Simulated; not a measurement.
# Ni(111): dipole of the cell against applied field, fitted and tested on a withheld row

System: Ni(111), 7 Ni in the cell. Cell as run: a = 2.489, b = 2.489, c = 30.194 Å, angles 90.0, 90.0, 60.0°, 7 atoms. From the study “How Ni(111) screens a field”.

Method: plane-wave DFT, LDA, built-in PAW; screening of a field by a metal slab. The program's warnings: stability check not made and xc potential rough in thin density. The atoms are held at bulk positions with the tabulated experimental lattice constant.

Results; the value marked ? is withheld:

```
applied field (V/Å)  dipole of the cell (e·Å)
               -0.2                   -0.0909
               -0.1                         ?
              -0.05                   -0.0227
                  0                    0.0000
               0.05                    0.0227
                0.1                    0.0455
                0.2                    0.0909
                0.4                    0.1819
```

**Question.** Fit the rows given and predict the dipole of the cell at applied field = -0.1 V/Å.

**Law.** In a weak field the induced dipole is proportional to the field, so the points should lie on a straight line whose intercept is the permanent dipole. In symbols, p = c0 + c1 F, with dipole of the cell in e·Å.

**Fit.** Least squares on 7 rows: the means are 0.0714286 for F and 0.0324857 for the value; the sums about the means are Sxx = 0.219286 and Sxy = 0.0996971. So c1 = Sxy/Sxx = 0.454645 and c0 = 0.0324857 − c1 × 0.0714286 = 1.1075e-5.

```
applied field (V/Å)  computed       fit  computed − fit
               -0.2   -0.0909  -0.09092         0.00002
              -0.05   -0.0227  -0.02272         0.00002
                  0    0.0000   0.00001        -0.00001
               0.05    0.0227   0.02274        -0.00004
                0.1    0.0455   0.04548         0.00002
                0.2    0.0909   0.09094        -0.00004
                0.4    0.1819   0.18187         0.00003
```

The slope, 0.455 e Å²/V, is the response of the cell; times 14.40 eV Å it is a polarisability volume α of 6.55 Å³. Over the cell's area of 5.365 Å², 4πα/A = 15.3 Å, which in a slab model is d (1 − 1/ε).

**Prediction.** At applied field = -0.1 V/Å the law predicts -0.04545 e·Å. The computed value is -0.0455 e·Å, within one unit of its last digit of the prediction. The row lies between fitted rows, so this is an interpolation. The miss is of the size of the rounding of the printed values.

Wall times in the study that this comes from, which may hold more runs than are used here (SCF, LDA, spin-polarised, Ni, 7 atoms, k-mesh 24×24×1, cutoff 420 eV): 8 runs, 1.7 to 2.1 min each, on 4 threads of Arm Neoverse V2, shared host.

[Logs are printed without paths, hosts, clocks, repeated set-up lines and the standing remarks that a program may print on its own settings, such as how far it seeks lower states.]

[Hosts, paths, dates, database ids (printed as entryN), source tags and the programs' standing remarks are cut or masked in the printed files.]

[Maps of the electrostatic potential energy from the program leave out the sawtooth potential of an applied field or a dipole correction, so their vacuum need not be flat; planar profiles and work functions include it.]
